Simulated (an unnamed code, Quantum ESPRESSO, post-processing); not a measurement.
# bismuthene, 1 layer in an electric field, part 5 of 6

Wanted: polarisability and gap of bismuthene, 1 layer against a perpendicular field.

Quantum ESPRESSO 7.5; plane-wave DFT, PBE, GBRV ultrasoft pseudopotentials; geometry and cross-check by the unnamed code with PAW datasets.

So far. Step 11 (SCF with pw.x: field 0.3 V/Å): The dipole goes from 0.0000 to 0.1297 e Å, 0.4321 e Å per V/Å. Step 12 (Electrostatic potential): The slope in the vacuum is 0.300 eV/Å for an applied 0.30 V/Å, as it should be.

## (13) Band structure: field 0.3 V/Å

Input file f3.bands.in:

```
&control
  prefix = 'f3.bands'
  outdir = './out'
  pseudo_dir = './pseudo'
  calculation = 'bands'
  tefield = .true.
  dipfield = .true.
/
&system
  ibrav = 0
  nat = 2
  ntyp = 1
  ecutwfc = 40
  ecutrho = 200
  occupations = 'smearing'
  smearing = 'fd'
  degauss = 0.004
  edir = 3
  emaxpos = 0.97
  eopreg = 0.04
  eamp = 0.00583407
  nbnd = 21
/
&electrons
  conv_thr = 1e-07
  mixing_beta = 0.4
  electron_maxstep = 120
  mixing_mode = 'local-TF'
/
ATOMIC_SPECIES
  Bi  208.9804  bi_pbe_v1.uspp.F.UPF
CELL_PARAMETERS angstrom
  4.34877137279949 -0.00000000000000 0.00000000000000
  -2.17438568639975 3.76614648409489 -0.00000000000000
  0.00000000000000 0.00000000000000 18.74000000000000
ATOMIC_POSITIONS crystal
  Bi  0.666666666667 0.333333333333 0.454114182466
  Bi  0.333333333333 0.666666666667 0.545885817534
K_POINTS crystal_b
4
  0.0000000000 0.0000000000 0.0000000000 14
  0.5000000000 0.0000000000 0.0000000000 14
  0.3333333333 0.3333333333 0.0000000000 14
  0.0000000000 0.0000000000 0.0000000000 1
```

Run with:

```bash
cp -r out/f3.save out/f3.bands.save
cp out/f3.xml out/f3.bands.xml
OMP_NUM_THREADS=1 mpirun -n 4 pw.x -nk 4 -in f3.bands.in > f3.bands.out
```

Numbers of over 12 decimals in the logs are rounded to 6 here.

The program printed:

```text
[banner, memory and clock lines left out]
Program PWSCF v.7.5 starts
[citation notice left out]

[...]
bravais-lattice index     =            0
     lattice parameter (alat)  =       8.2180  a.u.
     unit-cell volume          =    2071.2378 (a.u.)^3
     number of atoms/cell      =            2
     number of atomic types    =            1
     number of electrons       =        30.00
     number of Kohn-Sham states=           21
     kinetic-energy cutoff     =      40.0000  Ry
     charge density cutoff     =     200.0000  Ry
     Exchange-correlation= SLA  PW   PBE  PBE
                           (   1   4   3   4   0   0   0)

[...]
PseudoPot. # 1 for Bi read from file:
     ./pseudo/bi_pbe_v1.uspp.F.UPF
     Pseudo is Ultrasoft + core correction, Zval = 15.0
     Generated by new atomic code, or converted to UPF format
     Using radial grid of  899 points,  6 beta functions with:
                l(1) =   0
                l(2) =   0
                l(3) =   1
                l(4) =   1
                l(5) =   2
                l(6) =   2
     Q(r) pseudized with  6 coefficients,  rinner =    1.000   1.000   1.000
                                                       1.000   1.000

     atomic species   valence    mass     pseudopotential
     Bi               15.00   208.98040     Bi( 1.00)

     No symmetry found

[...]
number of k points=    43  Fermi-Dirac smearing, width (Ry)=  0.0040
[...]
Dense  grid:    98949 G-vectors     FFT dimensions: (  40,  40, 160)

     Smooth grid:    70907 G-vectors     FFT dimensions: (  36,  36, 144)

     Check: negative core charge=   -0.000006

     The potential is recalculated from file :
     ./out/f3.bands.save/charge-density

     negative rho (up, down):  8.797E-02 0.000E+00

     Adding external electric field

     Computed dipole along edir(3) :
        Dipole                0.2450 Ry au,          0.6228 Debye
        Dipole field          0.0015 Ry au,

        E field amplitude [Ha a.u.]:  5.8341E-03
        Potential amp.        0.2956 Ry
        Total length         33.9969 bohr

     Starting wfcs are   18 randomized atomic wfcs +    3 random wfcs

     Band Structure Calculation
     Davidson diagonalization with overlap

     ethr =  3.33E-10,  avg # of iterations = 39.5

     End of band structure calculation

          k = 0.0000 0.0000 0.0000 (  8885 PWs)   bands (ev):

   -23.5657 -23.5657 -23.4403 -23.4403 -23.4176 -23.2650 -23.2650 -23.2489
   -23.1538 -23.1538 -13.2898  -9.3844  -1.7127  -0.9890  -0.9890  -0.4331
     1.5806   1.5806   1.7621   2.8884   3.4317

          k = 0.0357 0.0206 0.0000 (  8873 PWs)   bands (ev):

   -23.5655 -23.5646 -23.4403 -23.4397 -23.4173 -23.2654 -23.2651 -23.2491
   -23.1551 -23.1539 -13.2785  -9.3888  -1.7096  -1.2302  -1.0182  -0.2046
     1.5046   1.6068   1.7845   2.9102   3.4687

[...]
```

Numbers from this step:

```
valence top, on the run's zero       : -0.9890 eV
conduction bottom, on the run's zero : -0.4331 eV
```

Band numbers count within the set of bands kept for display. Electronic bands along the path, in eV, zero at the highest filled level of the SCF mesh; v1 is the highest filled band, c1 the lowest empty one:

| point | v3 | v2 | v1 | c1 | c2 | c3 | c4 |
| --- | --- | --- | --- | --- | --- | --- | --- |
| Γ | -0.72 | 0.00 | 0.00 | 0.56 | 2.57 | 2.57 | 2.75 |
| halfway | -2.37 | -0.85 | -0.82 | 0.99 | 2.77 | 3.15 | 3.45 |
| M | -3.02 | -1.62 | -1.41 | 1.40 | 2.24 | 3.23 | 4.79 |
| halfway | -3.00 | -1.98 | -1.64 | 1.92 | 2.45 | 2.86 | 5.16 |
| K | -3.13 | -1.94 | -1.92 | 1.44 | 3.05 | 3.07 | 5.89 |
| halfway | -2.38 | -1.73 | -0.75 | 1.77 | 2.30 | 3.11 | 3.66 |
| Γ | -0.72 | 0.00 | 0.00 | 0.56 | 2.57 | 2.57 | 2.75 |

The electronic bands as a text plot (rows in eV, shown from -3.1 to 4.4 only):

```
    4.3 |+    +++++     ++                       ++     +++     +
    3.9 |+++++       +++                           +       ++++++
    3.6 |           +                               ++
    3.3 |        ++++++++++++++             +++++     +++
    3.0 |    +++++++           +++++++++++++     +++++++++++++
    2.7 |+++++   +++++++            ++      ++             ++++++
    2.4 | +++++++       ++++++++  ++          +++  +++       +++
    2.1 |                       ++++           ++++   +++  ++
    1.7 |                       +   ++      +++    ++++++++
    1.4 |    +++          ++++++      ++++++               ++
    1.1 |  ++   ++++ +++++                                   +
    0.8 | +         +                                         ++
    0.5 |+                                                      +
    0.2 |
   -0.1 |*****                                               ****
   -0.5 |     ***                                        **** **
   -0.8 |***********                               **************
   -1.1 |    *      ****                       ****     *  **
   -1.4 |     **       *********              *       **
   -1.7 |       *          ************** ****      **   **
   -2.0 |        **               **********       *    *
   -2.3 |          *                        ************
   -2.7 |           ***                        ****
   -3.0 |              ************************
         Γ                   M           K                      Γ
```

Upper empty bands that drop with the field can be states of the vacuum, held by the sawtooth; they depend on the cell's width.

Along this path the valence top lies at Γ and the conduction bottom at Γ.

## (14) Density by pp.x

The density shows how far the electrons spill into the vacuum.

Input file f0.rho.in:

```
&inputpp
  prefix = 'f0'
  outdir = './out'
  filplot = 'f0.rho.dat'
  plot_num = 0
/
```

Run with:

```bash
OMP_NUM_THREADS=1 mpirun -n 4 pp.x -in f0.rho.in > f0.rho.out
```

The program printed:

```text
[banner, memory and clock lines left out]
Program POST-PROC v.7.5 starts

          URL

     ./out/f0.save/

     IMPORTANT: XC functional enforced from input :
     Exchange-correlation= PBE
                           (   1   4   3   4   0   0   0)
     Any further DFT definition will be discarded
     Please, verify this is what you really want

     Check: negative core charge=   -0.000006

     negative rho (up, down):  8.801E-02 0.000E+00

     Adding external electric field

     Computed dipole along edir(3) :
        Dipole                0.0000 Ry au,          0.0001 Debye
        Dipole field          0.0000 Ry au,

        Potential amp.       -0.0000 Ry
        Total length         33.9969 bohr

     Calling punch_plot, plot_num =   0
     Writing data to file  f0.rho.dat
     Message from routine chdens:
     namelist plot not found or invalid, exiting
```

Numbers from this step:

```
electrons by integration : 30.00 e
```

Mean over planes. The valence density, planar mean by z:

| z (Å) | valence density, planar mean (e/Å³) |
| --- | --- |
| 4.5 | 6.1e-5 |
| 5.0 | 2.0e-4 |
| 5.5 | 6.7e-4 |
| 6.0 | 0.00233 |
| 6.5 | 0.00820 |
| 7.0 | 0.0289 |
| 7.5 | 0.102 |
| 8.0 | 0.422 |
| 8.5 | 0.666 |
| 9.0 | 0.503 |
| 9.5 | 0.329 |
| 10.0 | 0.681 |
| 10.5 | 0.641 |
| 11.0 | 0.197 |
| 11.5 | 0.0529 |
| 12.0 | 0.0150 |
| 12.5 | 0.00425 |
| 13.0 | 0.00122 |
| 13.5 | 3.6e-4 |
| 14.0 | 1.1e-4 |
| 14.5 | 3.4e-5 |

Valence density in the ca plane at fractional y = 0.333, with atoms of Bi within 0.2 Å of it. It is the smooth field of the valence electrons, not physical close to the nuclei.

Ten steps, logarithmic in the rise over the least value, from '0' (0.0 e/Å³) to '9' (5.4 e/Å³), each cell a mean:
```
00000000000000001234443221100000000000000000
00000000000000001358864321000000000000000000
00000000000000002479995311000000000000000000
00000000000000002489895311000000000000000000
00000000000000001368974321000000000000000000
00000000000000001235543221100000000000000000
00000000000000000112333332100000000000000000
00000000000000000011123333210000000000000000
00000000000000000001123333210000000000000000
00000000000000000112223332100000000000000000
```
Columns run along c (18.7 Å), rows up along a (4.3 Å). Atoms in or near the plane, at fractional coordinates: Bi at (0.45, 0.67).

The density integrates to 30.000 electrons, as the 30 of the input ask.

## (15) Valence density

Input file f2.rho.in:

```
&inputpp
  prefix = 'f2'
  outdir = './out'
  filplot = 'f2.rho.dat'
  plot_num = 0
/
```

Run with:

```bash
OMP_NUM_THREADS=1 mpirun -n 4 pp.x -in f2.rho.in > f2.rho.out
```

## (16) Charge moved by a field of 0.2 V/Å

This step gave:

| Property | Result |
| --- | --- |
| largest charge moved across a plane | 0.001167 e/Å² |
| dipole step | -0.9529 eV |

Planar mean against z:

| z (Å) | planar mean (e/Å³) |
| --- | --- |
| 1 | 3.5e-8 |
| 2 | 2.1e-7 |
| 3 | 1.3e-6 |
| 4 | 7.5e-6 |
| 5 | 4.1e-5 |
| 6 | 1.9e-4 |
| 7 | 5.9e-4 |
| 8 | 2.4e-4 |
| 9 | 5.4e-5 |
| 10 | -1.4e-4 |
| 11 | -4.2e-4 |
| 12 | -4.7e-4 |
| 13 | -1.2e-4 |
| 14 | -2.1e-5 |
| 15 | -3.0e-6 |
| 16 | -4.1e-7 |
| 17 | -5.3e-8 |

Table of running integral, electrons below z by z:

z (Å), running integral, electrons below z (e/Å²) and a bar:
```
        1    0.00000 
        2    0.00000 
        3    0.00000 
        4    0.00000 
        5    0.00003 #
        6    0.00014 ####
        7    0.00054 ##############
        8    0.00102 ##########################
        9    0.00116 ##############################
       10    0.00112 #############################
       11    0.00088 #######################
       12    0.00031 ########
       13    0.00006 ##
       14    0.00001 
       15    0.00000 
       16    0.00000 
       17    0.00000
```

## (17) Polarisability from the dipole between 0 and 0.1 V/A

This step gave:

* change of slope in the vacuum: 0.09996 eV/Å
* polarisability a cell: 6.202 Å³
* sheet polarisability 4πα/A: 4.759 Å

Table of change of the potential energy, second field less first by z:

| z (Å) | change of the potential energy, second field less first (eV) |
| --- | --- |
| 0.0 | -0.348 |
| 0.5 | -0.648 |
| 1.0 | -0.598 |
| 1.5 | -0.548 |
| 2.0 | -0.498 |
| 2.5 | -0.448 |
| 3.0 | -0.398 |
| 3.5 | -0.348 |
| 4.0 | -0.298 |
| 4.5 | -0.248 |
| 5.0 | -0.199 |
| 5.5 | -0.150 |
| 6.0 | -0.104 |
| 6.5 | -0.0621 |
| 7.0 | -0.0287 |
| 7.5 | -0.00801 |
| 8.0 | 5.0e-4 |
| 8.5 | 0.00291 |
| 9.0 | 0.00188 |
| 9.5 | -6.9e-4 |
| 10.0 | -0.00271 |
| 10.5 | -0.00202 |
| 11.0 | 0.00322 |
| 11.5 | 0.0179 |
| 12.0 | 0.0463 |
| 12.5 | 0.0853 |
| 13.0 | 0.130 |
| 13.5 | 0.178 |
| 14.0 | 0.227 |
| 14.5 | 0.277 |
| 15.0 | 0.327 |
| 15.5 | 0.377 |
| 16.0 | 0.427 |
| 16.5 | 0.477 |
| 17.0 | 0.527 |
| 17.5 | 0.577 |
| 18.0 | 0.627 |
| 18.5 | 0.0756 |

## (18) Dipole against field

The dipole along the normal, dipole moment by applied field:

| applied field (V/Å) | dipole along the normal, dipole moment (e·Å) |
| --- | --- |
| 0.000 | 2.1e-5 |
| 0.100 | 0.0431 |
| 0.200 | 0.0863 |
| 0.300 | 0.130 |

## (19) The same in the unnamed code: field 0.1 V/Å

A second code with its own PAW datasets, on the same atoms.

Level of this step: plane-wave DFT, PBE, unnamed-code PAW (unnamed code).

Input file input.yaml:

```yaml
crystal:
  lattice:
    - [4.3487713728, 0.0, 0.0]
    - [-2.1743856864, 3.7661464841, 0.0]
    - [0.0, 0.0, 18.74]
  atoms:
    - { symbol: Bi, position: [0.6666666667, 0.3333333333, 0.4541141825] }
    - { symbol: Bi, position: [0.3333333333, 0.6666666667, 0.5458858175] }
kpoints:
  mp_grid: { grid: [6, 6, 1] }
hamiltonian:
  xc: pbe
scf:
  occupations: { method: fermi_dirac, width: 0.054 }
  convergence: { dr2_threshold: 1.0e-09 }
efield:
  axis: 3
  dipole_correction: true
  ramp_position: 0.97
  ramp_width: 0.04
  amplitude: 0.1
output:
  write_potential: true
  write_density: true
  volumetric_format: npy
```

Run with:

```bash
dft run input.yaml --threads 4 --pin off --max-ram 8192MiB --backend cpu --events-out ev --progress --plain --runs-dir out
```

The program printed:

```text
[...]
Crystal: 2 atoms, lattice volume = 306.926 Å³
Basis set: ecut = 420 eV, 6033 PW (Γ)
Bands: 19, of which v1, the nominal top of the filled ones, is band 15 counted from 1 (14 counted from 0)
Symmetry: 6 space group operations
k-points: 7 of 36 (time reversal used)
[...]
SCF iter   9: F=-24792.865787 eV  HF=-24792.865787 eV  |F-HF|=3.17e-10  |Δ(HF+E_count)|=   1.93e-8  Δρ=5.16e-7  dr2=8.58e-10  ethr=3.33e-12  p=0.043 e·Å  D=2.54e-2 V/Å  ΔV_dip=-0.48 eV  dr2_dipole=1.39e-11  V_vac-E_F(+/−)=4.46/3.20 eV  ⟨swp⟩=3.3  Hψ=535  notcnv=0
SCF 1 converged in 9 iterations: F = -24792.865787 eV  dr2 = 8.58e-10
[...]
SCF converged after 9 iterations
Free energy (F): -24792.865787 eV
[...]
Internal energy: -24792.865525 eV  (E = F + TS)
E sigma→0 (E₀):  -24792.865656 eV
Entropy (-TS):   -0.000262 eV (-0.131 meV/atom)
Fermi energy:    -0.711147 eV
Dipole field:    D = 0.025405 V/Å  (p = 0.043091 e·Å, saw-weighted, corrected)
Work function:   not extracted (applied field tilts the vacuum); planar V_es + V_field profile in the machine report
[...]
--- Band table (eV; the first three rows and the last of 7) ---
  k-point 0: bands = [... 11 lower, -9.3998, -1.7483, -1.0172, -1.0172, -0.4426, 1.5479, 1.5479, 2.5375]
  k-point 1: bands = [... 11 lower, -9.5110, -2.6892, -1.7188, -1.5027, 0.2682, 1.4387, 1.9339, 2.8839]
  k-point 2: bands = [... 11 lower, -9.9844, -3.8233, -2.1674, -2.1641, -0.0008, 1.6878, 2.2040, 3.5824]
  k-point 6: bands = [... 11 lower, -11.1311, -4.1479, -2.9593, -2.9537, 0.4171, 2.0400, 2.0491, 5.0561]
```

It took 1.3 s on 4 threads; peak memory 0.46 GiB; 4.6 s of CPU time.

Read from the output:

```
free energy             : -24792.8658 eV
energy at zero smearing : -24792.8657 eV
Fermi energy            : -0.7111 eV
gap by band count       : 0.5747 eV
dipole along the normal : 0.04309 e·Å
```

At 0.1 V/Å the unnamed code's dipole is 0.0431 e Å against 0.0431 from pw.x.

## (20) The same in the unnamed code: field -0.1 V/Å

input.yaml, as its differences from the input of step 19:

```diff
@@ -20,3 +20,3 @@
   ramp_width: 0.04
-  amplitude: 0.1
+  amplitude: -0.1
 output:
```

The program printed:

```text
[...]
Crystal: 2 atoms, lattice volume = 306.926 Å³
Basis set: ecut = 420 eV, 6033 PW (Γ)
Bands: 19, of which v1, the nominal top of the filled ones, is band 15 counted from 1 (14 counted from 0)
Symmetry: 6 space group operations
k-points: 7 of 36 (time reversal used)
[...]
--- Band table (eV; the first three rows and the last of 7) ---
  k-point 0: bands = [... 11 lower, -9.4277, -1.7763, -1.0452, -1.0452, -0.4705, 1.5199, 1.5199, 2.5217]
  k-point 1: bands = [... 11 lower, -9.5389, -2.7171, -1.7467, -1.5307, 0.2402, 1.4107, 1.9059, 2.8694]
  k-point 2: bands = [... 11 lower, -10.0124, -3.8512, -2.1953, -2.1921, -0.0287, 1.6599, 2.1761, 3.5602]
  k-point 6: bands = [... 11 lower, -11.1590, -4.1758, -2.9872, -2.9816, 0.3891, 2.0120, 2.0211, 5.0286]
[key lines of the parts left out:]
SCF converged after 9 iterations
Free energy (F): -24792.865788 eV
Fermi energy:    -0.739103 eV
Dipole field:    D = -0.025407 V/Å  (p = -0.043095 e·Å, saw-weighted, corrected)
```

Elapsed: 1.3 s, on 4 threads; peak memory 0.46 GiB.

This step gave:

| Property | Result |
| --- | --- |
| Fermi energy | -0.7391 eV |
| dipole along the normal | -0.04309 e·Å |

## (21) Dipole against field, the unnamed code

The dipole along the normal, dipole moment by applied field:

| applied field (V/Å) | dipole along the normal, dipole moment (e·Å) |
| --- | --- |
| -0.1000 | -0.0431 |
| 0.0000 | 1.7e-5 |
| 0.1000 | 0.0431 |

(Part 5 of 6 ends here.)

[Logs are printed without paths, hosts, clocks, repeated set-up lines and the standing remarks that a program may print on its own settings, such as how far it seeks lower states.]

[Hosts, paths, dates, database ids (printed as entryN), source tags and the programs' standing remarks are cut or masked in the printed files.]

[Maps of the electrostatic potential energy from the unnamed code leave out the sawtooth potential of an applied field or a dipole correction, so their vacuum need not be flat; planar profiles and work functions include it.]
